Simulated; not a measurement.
# BaH2 (model cell, started as rutile): following an unstable mode

Which phase does BaH2 (model cell, started as rutile) fall into along its unstable mode, and how much energy does it gain?

Method: DFT PBEsol, scalar-relativistic, plane waves, PAW.

This is a report of a sequence of runs, with most program output left out.

The structure was built from a prototype and need not be the compound's stable phase.

**1. Set-up**

It takes space group P4_2/mnm (No. 136, tetragonal). Conventional cell: a = 5.768 Å, b = 5.768 Å, c = 4.349 Å, α = 90.00°, β = 90.00°, γ = 90.00°. Nearest to Ba lie 6 H at 2.60 to 2.63 Å. H has 3 Ba at 2.60 to 2.63 Å nearest. Farther neighbours are not listed.

**2. Phonons on a q mesh**

The cell comes from relaxations at this level that are not shown. The mesh has a single point along some directions, so zone-edge points there are not solved. Linear response on a 1×1×2 q mesh gives force constants as far as a supercell of that size would.

The input, input.yaml:

```yaml
crystal:
  lattice:
    - [5.7680838201, 0.0, 0.0]
    - [0.0, 5.7680838201, 0.0]
    - [0.0, 0.0, 4.3488321063]
  atoms:
    - { symbol: Ba, position: [0.0, 0.0, 0.0] }
    - { symbol: Ba, position: [0.5, 0.5, 0.5] }
    - { symbol: H, position: [0.318651767, 0.318651767, 0.0] }
    - { symbol: H, position: [0.681348233, 0.681348233, 0.0] }
    - { symbol: H, position: [0.818651767, 0.181348233, 0.5] }
    - { symbol: H, position: [0.181348233, 0.818651767, 0.5] }
kpoints:
  mp_grid: { grid: [4, 4, 6] }
hamiltonian:
  xc: pbesol
scf:
  occupations: { method: fixed }
output:
  eigenvalues: true
phonons:
  method: dfpt
  dielectric: true
  rigid_motions: translations
  raman: true
  qmesh: [1, 1, 2]
  temperatures: { t_max: 1000, t_step: 50 }
  qpath:
    path:
      - [[0.0, 0.0, 0.0], [0.0, 0.5, 0.0], [0.5, 0.5, 0.0], [0.0, 0.0, 0.0], [0.0, 0.0, 0.5], [0.0, 0.5, 0.5], [0.5, 0.5, 0.5], [0.0, 0.0, 0.5]]
      - [[0.0, 0.5, 0.0], [0.0, 0.5, 0.5]]
      - [[0.5, 0.5, 0.0], [0.5, 0.5, 0.5]]
    npoints: 10
```

The run is started by

```console
dft run input.yaml --threads 8 --pin off --max-ram 14336MiB --backend cpu --events-out ev --progress --plain --runs-dir out
```

Elapsed: 64 s, on 8 threads of Arm Neoverse V2, shared host; peak memory 2 GiB; 8 min of CPU time.

Numbers from this step:

- gap on the k-mesh: 1.655 eV
- volume per atom: 24.11 Å³
- sum-rule residual before enforcement: 6.31e-5 eV/Å²
- miss of the charge sum rule: 2.28e-4 e
- estimated error of the dielectric tensor: 0.01087
- estimated error of the Born charges: 0.01079 e
- point group: 4/mmm
- highest optical mode at the zone centre (no LO-TO term): 1029 cm⁻¹
- lowest optical zone-centre mode: -187.3 cm⁻¹
- mean high-frequency dielectric constant: 3.512
- largest Born charge (third of the trace): 2.218 e
- top of the zone-centre spectrum with the field: 1029 cm⁻¹
- lowest mode on the q mesh (acoustic modes at Γ apart): -187.3 cm⁻¹
- highest frequency at a solved wavevector (no LO-TO term at Γ): 1029 cm⁻¹

Frequencies (cm⁻¹) solved at each irreducible wavevector; negative means imaginary. Frequencies by wavevector, by row:

| q in reciprocal lattice units | star | mode 1 | mode 2 | mode 3 | mode 4 | mode 16 | mode 17 | mode 18 |
| --- | --- | --- | --- | --- | --- | --- | --- | --- |
| 0 0 0 | 1 | -187.3 | -187.3 | -140.9 | 0 | 782 | 924.6 | 1029 |
| 0 0 -0.5 | 1 | -101.5 | -101.5 | 61.7 | 61.7 | 856.6 | 957.6 | 957.6 |

Symmetry leaves 2 wavevectors to solve. The lowest mode among them, the acoustic zeros apart, lies at Γ and is imaginary, 187.3i cm⁻¹, so the energy falls along it.

The log warns of the k mesh: “the force constants stand on the 4×4×6 k-mesh, whose period is 13.55 times the interband length at k = (0.0000, 0.0000, 0.0000), direct gap 1.655 eV, under 14: take them and everything formed from them as unconverged”.

**3. The mode frozen in, largest atomic shift 0 Å**

The mode followed lies at Γ with frequency 187.3i cm⁻¹ and is 2-fold degenerate, the softest among the wavevectors solved. At small amplitude the distorted cell has space group no. 6 by a symmetry search on the positions. The undistorted cell that holds it gives the zero of energy on the same k mesh.

input.yaml, the sections that differ from step 2:

```yaml
scf:
  occupations: { method: gaussian, width: 0.02 }
output:
  forces: true
  stress: true
  eigenvalues: true
# crystal, kpoints, hamiltonian: as in step 2
# phonons: removed
```

Elapsed: 0.65 s, on 8 threads; peak memory 0.49 GiB.

This step gave:

| Property | Result |
| --- | --- |
| pressure | -0.003039 GPa |
| energy from the undistorted cell | 0 meV/atom |

At this level the gap is 1.66 eV on the k-mesh of the self-consistent run, which can miss the band edges.

**4. The mode frozen in, largest atomic shift 0.45 Å**

The atoms are moved along the unstable eigenvector, the largest shift by 0.45 Å, with the cell fixed.

input.yaml, the sections that differ from step 3:

```yaml
crystal:
  lattice:
    - [5.7680838201, 0.0, 0.0]
    - [0.0, 5.7680838201, 0.0]
    - [0.0, 0.0, 4.3488321063]
  atoms:
    - { symbol: Ba, position: [-0.0026310184, 2.77802e-05, 0.0] }
    - { symbol: Ba, position: [0.5029615127, 0.5013598057, 0.5] }
    - { symbol: H, position: [0.3491785703, 0.2813434915, 0.0] }
    - { symbol: H, position: [0.7118750363, 0.6440399575, 0.0] }
    - { symbol: H, position: [0.7656121683, 0.1241361649, 0.5] }
    - { symbol: H, position: [0.1283086342, 0.7614396989, 0.5] }
# kpoints, hamiltonian, scf, output: as in step 3
```

It took 1.2 s on 8 threads; peak memory 0.45 GiB.

Numbers from this step:

```
pressure                         : -0.9429 GPa
gap on the k-mesh                : 1.985 eV
energy from the undistorted cell : -2.751 meV/atom
```

The energy, extrapolated to zero smearing, is -2.75 meV/atom against the undistorted cell.

The run ends at a pressure of -0.94 GPa, with forces up to 0.31 eV/Å.

**5. Energy along the mode, all amplitudes (two of the runs are shown above)**

An imaginary frequency means negative curvature, so the energy should fall and then rise again as anharmonic terms take over.

Numbers from this step:

- depth at the lowest point sampled: 2.751 meV/atom
- largest atomic shift at that point: 0.45 Å

Table of energy from the parent by largest atomic shift:

| largest atomic shift (Å) | energy from the parent (meV/atom) |
| --- | --- |
| 0.000 | 0 |
| 0.040 | -0.054 |
| 0.080 | -0.214 |
| 0.140 | -0.624 |
| 0.220 | -1.38 |
| 0.320 | -2.33 |
| 0.450 | -2.75 |
| 0.600 | -0.602 |

Displacement at unit largest shift by atom:

| atom | x (Å) | y (Å) | z (Å) | size |
| --- | --- | --- | --- | --- |
| Ba1 | -0.034 | 0.000 | 0.000 | 0.034 |
| Ba2 | 0.038 | 0.017 | 0.000 | 0.042 |
| H3 | 0.391 | -0.478 | 0.000 | 0.618 |
| H4 | 0.391 | -0.478 | 0.000 | 0.618 |
| H5 | -0.680 | -0.733 | 0.000 | 1.000 |
| H6 | -0.680 | -0.733 | 0.000 | 1.000 |

The lowest of the steps tried is at 0.45 Å, 2.75 meV/atom below the parent; the bottom of the well need not coincide with a step.

**6. Relaxing from the distorted cell**

Starting from the lowest point found, all atoms and the cell are let go, so that strain and other modes of the same symmetry can join in.

Edit input.yaml of step 4 so:

```diff
@@ -17,3 +17,3 @@
 scf:
-  occupations: { method: gaussian, width: 0.02 }
+  occupations: { method: fixed }
 output:
@@ -22 +22,6 @@
   eigenvalues: true
+relax:
+  adjacent_minimum: "off"
+  f_tol: 0.002
+  max_steps: 120
+  cell: { stress_tol: 0.03 }
```

The job ended after 25 s (8 threads; peak memory 0.52 GiB; 3.1 min of CPU time).

Relaxation path:

| step | energy less that of the first step (eV) | largest force component (eV/Å) | pressure (GPa) | volume (Å³) |
| --- | --- | --- | --- | --- |
| 1 | 0.0000 | 0.3068 | -0.94 | 144.69 |
| 2 | -0.0167 | 0.4493 | 0.12 | 137.70 |
| 3 | -0.1133 | 0.2304 | -0.40 | 136.42 |
| 4 | -0.3214 | 0.2325 | -1.04 | 129.42 |
| 5 | -0.5263 | 0.1980 | -0.94 | 121.93 |
| 6 | -0.5946 | 0.2099 | 0.41 | 114.38 |
| 7 | -0.7247 | 0.1182 | 0.23 | 113.06 |
| 8 | -0.8620 | 0.1872 | 0.30 | 109.10 |
| 9 | -0.9820 | 0.1279 | 0.14 | 107.29 |
| 10 | -1.0511 | 0.1101 | 0.41 | 105.44 |
| 11 | -1.0749 | 0.0524 | 0.05 | 106.33 |
| 12 | -1.0752 | 0.0259 | 0.00 | 106.80 |
| 13 | -1.0752 | 0.0061 | -0.01 | 106.77 |
| 14 | -1.0753 | 0.0006 | 0.00 | 106.71 |
| 15* | -1.0781 | 0.0011 | 0.02 | 106.71 |
| 16 | -1.0783 | 0.0014 | -0.01 | 106.74 |
| 17* | -1.0783 | 0.0014 | -0.01 | 106.74 |

Relaxation steps marked * repeat the geometry before them on a plane-wave basis chosen anew for their cell, so energy and pressure can jump there.

Forces are held to the 2 operations that the run works with; a distortion that breaks them can't arise in this run.

| cell as run | before | after | change |
| --- | --- | --- | --- |
| a (Å) | 5.768 | 6.665 | +15.5 % |
| b (Å) | 5.768 | 4.002 | -30.6 % |
| c (Å) | 4.349 | 4.002 | -8.0 % |
| volume (Å³/atom) | 24.11 | 17.79 | -26.2 % |

The atoms that moved most (Å, as changes of fractional coordinates times the final cell):

| atom | dx | dy | dz | length |
| --- | --- | --- | --- | --- |
| H3 | 0.294 | -0.584 | 0.000 | 0.654 |
| H6 | -0.243 | -0.505 | 0.000 | 0.560 |
| Ba1 | -0.115 | 0.542 | 0.000 | 0.554 |
| Ba2 | 0.013 | 0.536 | 0.000 | 0.537 |
| H4 | 0.204 | -0.035 | 0.000 | 0.207 |
| H5 | -0.154 | 0.045 | 0.000 | 0.160 |

Final coordinates:

```cif
data_structure
_symmetry_space_group_name_H-M 'P 1'
_symmetry_Int_Tables_number 1
_cell_length_a 6.6648
_cell_length_b 4.0021
_cell_length_c 4.0017
_cell_angle_alpha 90.000
_cell_angle_beta 90.000
_cell_angle_gamma 90.001
_cell_volume 106.74
loop_
_atom_site_label
_atom_site_type_symbol
_atom_site_fract_x
_atom_site_fract_y
_atom_site_fract_z
_atom_site_occupancy
Ba1 Ba 0.98013 0.13539 0.00000 1
Ba2 Ba 0.50498 0.63539 0.50000 1
H3 H 0.39324 0.13540 0.00000 1
H4 H 0.74255 0.63539 0.00000 1
H5 H 0.74256 0.13539 0.50000 1
H6 H 0.09186 0.63538 0.50000 1
```

Numbers from this step:

* pressure: -0.008303 GPa
* gap on the k-mesh: 2.349 eV
* volume per atom: 17.79 Å³

The distorted start has space group Pm; the relaxation ends in P4/nmm.

**7. Modes of the new phase**

A relaxed structure may still be a saddle point, so its zone-centre modes are computed. The response to a homogeneous field gives the Born charges and the dielectric tensor, and its change with displacement the Raman tensors.

The input, input.yaml:

```yaml
crystal:
  lattice:
    - [6.664847197, -3.78462e-05, 0.0]
    - [-3.78462e-05, 4.0021267124, 0.0]
    - [0.0, 0.0, 4.001729957]
  atoms:
    - { symbol: Ba, position: [-0.0198736028, 0.1353947605, 0.0] }
    - { symbol: Ba, position: [0.5049768164, 0.6353868662, 0.5] }
    - { symbol: H, position: [0.3932409617, 0.1354037087, 0.0] }
    - { symbol: H, position: [0.7425468081, 0.6353913347, 0.0] }
    - { symbol: H, position: [0.7425563117, 0.135389581, 0.5] }
    - { symbol: H, position: [0.0918576084, 0.6353806476, 0.5] }
kpoints:
  mp_grid: { grid: [4, 4, 6] }
hamiltonian:
  xc: pbesol
scf:
  occupations: { method: fixed }
output:
  eigenvalues: true
phonons:
  method: dfpt
  dielectric: true
  rigid_motions: translations
  raman: true
```

Wall time 2 min (8 threads); peak memory 2.1 GiB.

Numbers from this step:

```yaml
sum_rule_residual_before_enforcement: 7.58e-5 eV/Å²
miss_of_the_charge_sum_rule: 0.001995 e
estimated_error_of_the_dielectric_tensor: 0.01179
estimated_error_of_the_born_charges: 0.01093 e
highest_optical_mode_at_the_zone_centre_no_lo_to_term: 977.3 cm⁻¹
lowest_optical_zone_centre_mode: 80.77 cm⁻¹
mean_high_frequency_dielectric_constant: 4.523
largest_born_charge_third_of_the_trace: 2.056 e
mean_static_dielectric_constant: 10.53
top_of_the_zone_centre_spectrum_with_the_field: 1056 cm⁻¹
```

Without the LO-TO term. Patterns of degenerate modes are one choice out of their space. Modes at Γ, with each element's share of the kinetic energy:

| mode | frequency (cm⁻¹) | Ba % | H % |
| --- | --- | --- | --- |
| 1 | 0.0 | 99 | 1 |
| 2 | 0.0 | 99 | 1 |
| 3 | 0.0 | 99 | 1 |
| 4 | 80.8 | 100 | 0 |
| 5 | 80.8 | 100 | 0 |
| 6 | 130.8 | 100 | 0 |
| 7 | 461.7 | 1 | 99 |
| 8 | 461.8 | 1 | 99 |
| 9 | 524.6 | 0 | 100 |
| 10 | 524.7 | 0 | 100 |
| 11 | 595.7 | 1 | 99 |
| 12 | 688.4 | 0 | 100 |
| 13 | 762.4 | 1 | 99 |
| 14 | 762.5 | 1 | 99 |
| 15 | 823.4 | 0 | 100 |
| 16 | 830.0 | 0 | 100 |
| 17 | 830.5 | 0 | 100 |
| 18 | 977.3 | 0 | 100 |

Displacements in mode 4 (80.8 cm⁻¹), the largest set to 1:
```
Ba1  0.00  0.00  1.00
Ba2  0.00  0.00 -1.00
H3   0.00  0.00 -0.46
H4   0.00  0.00 -0.57
H5   0.00  0.00  0.57
H6   0.00  0.00  0.46
```

Displacements in mode 12 (688.4 cm⁻¹), the largest set to 1:
```
Ba1  0.00  0.00  0.00
Ba2  0.00  0.00  0.00
H3  -1.00  0.00  0.00
H4   0.00  0.00  0.00
H5   0.00  0.00  0.00
H6   1.00  0.00  0.00
```

Optical modes at the zone centre, without and with the macroscopic field of the longitudinal modes; each column is sorted by frequency, so a row need not hold one and the same mode. Modes with and without the field, by row:

| rank among optical modes | no field (cm⁻¹) | q along (1, 0, 0) (cm⁻¹) | q along (0, 1, 0) (cm⁻¹) | q along (0, 0, 1) (cm⁻¹) |
| --- | --- | --- | --- | --- |
| 1 | 80.8 | 80.8 | 80.8 | 80.8 |
| 2 | 80.8 | 80.8 | 80.8 | 80.8 |
| 3 | 130.8 | 130.8 | 130.8 | 130.8 |
| 4 | 461.7 | 461.7 | 461.7 | 461.8 |
| 5 | 461.8 | 461.8 | 524.6 | 524.6 |
| 6 | 524.6 | 524.6 | 524.7 | 524.7 |
| 7 | 524.7 | 524.7 | 587 | 587.1 |
| 8 | 595.7 | 688.4 | 595.7 | 595.7 |
| 9 | 688.4 | 762.4 | 688.4 | 688.4 |
| 10 | 762.4 | 762.5 | 762.5 | 762.4 |
| 11 | 762.5 | 795.8 | 823.4 | 823.4 |
| 12 | 823.4 | 823.4 | 830 | 830 |
| 13 | 830 | 830 | 830.5 | 830.5 |
| 14 | 830.5 | 830.5 | 939.4 | 939.3 |
| 15 | 977.3 | 1056 | 977.3 | 977.3 |

Born charge (rows field, columns displacement) (e), principal values of the symmetric part by kind of site:

| atom | atoms with these values | low | middle | high | mean |
| --- | --- | --- | --- | --- | --- |
| Ba1 | 2 | 2.04 | 2.04 | 2.08 | 2.06 |
| H3 | 2 | -1.08 | -1.08 | -1.06 | -1.08 |
| H4 | 2 | -1.02 | -0.96 | -0.96 | -0.98 |

In full for Ba1:

```
2.08 0.00 0.00
0.00 2.04 0.00
0.00 0.00 2.04
```

High-frequency dielectric tensor:

```
4.59 0.00 0.00
0.00 4.49 0.00
0.00 0.00 4.49
```

Static dielectric tensor (ions relaxed, fixed cell):

```
 9.56  0.00  0.00
 0.00 11.02  0.00
 0.00  0.00 11.02
```

Transverse modes. Lines of the infrared spectrum (strongest = 100):

| position (cm⁻¹) | lines merged | relative intensity |
| --- | --- | --- |
| 81 | 2 | 0.0 |
| 131 | 1 | 0.0 |
| 462 | 2 | 100 |
| 525 | 2 | 0.0 |
| 596 | 1 | 75 |
| 688 | 1 | 0.0 |
| 762 | 2 | 81 |
| 823 | 1 | 0.0 |
| 830 | 2 | 0.0 |
| 977 | 1 | 18 |

Activity x (w_L - w)^4 (n + 1)/w, 532 nm, 300 K; modes without the macroscopic field alone. Lines of the Raman spectrum (strongest = 100):

| position (cm⁻¹) | lines merged | relative intensity |
| --- | --- | --- |
| 81 | 2 | 5.1 |
| 131 | 1 | 9.0 |
| 462 | 2 | 0.0 |
| 525 | 2 | 15 |
| 596 | 1 | 0.0 |
| 688 | 1 | 61 |
| 762 | 2 | 0.0 |
| 823 | 1 | 80 |
| 830 | 2 | 100 |
| 977 | 1 | 0.0 |

Before it was imposed, the acoustic sum rule was missed by 7.6e-5 eV/Å² and the charge sum rule by 0.0020 e. Small misses are needed for a sound result but don't prove that mesh and cutoff are converged. The lowest optical mode is real, 80.8 cm⁻¹.

The log warns of the k mesh: “the force constants stand on the 4×4×6 k-mesh, whose period is 13.59 times the interband length at k = (-0.5000, 0.2500, 0.3333), direct gap 3.226 eV, under 14: take them and everything formed from them as unconverged”.

**8. What came out**

```json
{"unstable mode of the parent": "q = (0, 0, 0), 187i cm⁻¹", "depth at the lowest point sampled": "2.75 meV/atom", "largest atomic shift at that point": "0.45 Å", "space group reached (within 0.01 Å)": "P4/nmm", "energy gained over the parent (first relaxation, on the mesh of the frozen mode)": "182 meV/atom", "volume per atom, phase reached": "17.8 Å³", "gap on the k-mesh, phase reached": "2.35 eV", "lowest optical zone-centre mode, phase reached": "80.8 cm⁻¹", "highest optical mode at the zone centre (no LO-TO term), phase reached": "977 cm⁻¹"}
```

Along this mode the structure falls into P4/nmm, 182 meV/atom below the parent. At the parent's cell the well is 2.751 meV/atom deep on the steps tried, with its lowest point at a shift of 0.45 Å. Relaxing atoms and cell changes the gain by +179.71 meV/atom against the lowest step (energies at zero smearing). Most of the total comes from this relaxation. The new phase has no imaginary mode at the zone centre of its cell; other wavevectors were not checked. Of the 4 patterns followed to their end from this parent, this one reaches the lowest energy. Each path keeps the symmetry of its pattern, so a lower phase may lie along a pattern not tried. With the field response the log warns that the k mesh is coarse for the force constants too, so the frequencies may not be converged. The q mesh is too sparse to interpolate, so only the solved wavevectors are given. The program warns that the interpolation holds no quadrupole term, so branches close to Γ can be off in this crystal. The volume moved by more than a tenth on the k mesh of the start, so the energy gain is rough. Spin-orbit coupling is left out, which can matter for the heavy elements here. The starting cell was built on a prototype and not taken from a measurement, so the phase need not exist.

[Logs are printed without paths, hosts, clocks, repeated set-up lines and the standing remarks that a program may print on its own settings, such as how far it seeks lower states.]

[Hosts, paths, dates, database ids (printed as entryN), source tags and the programs' standing remarks are cut or masked in the printed files.]
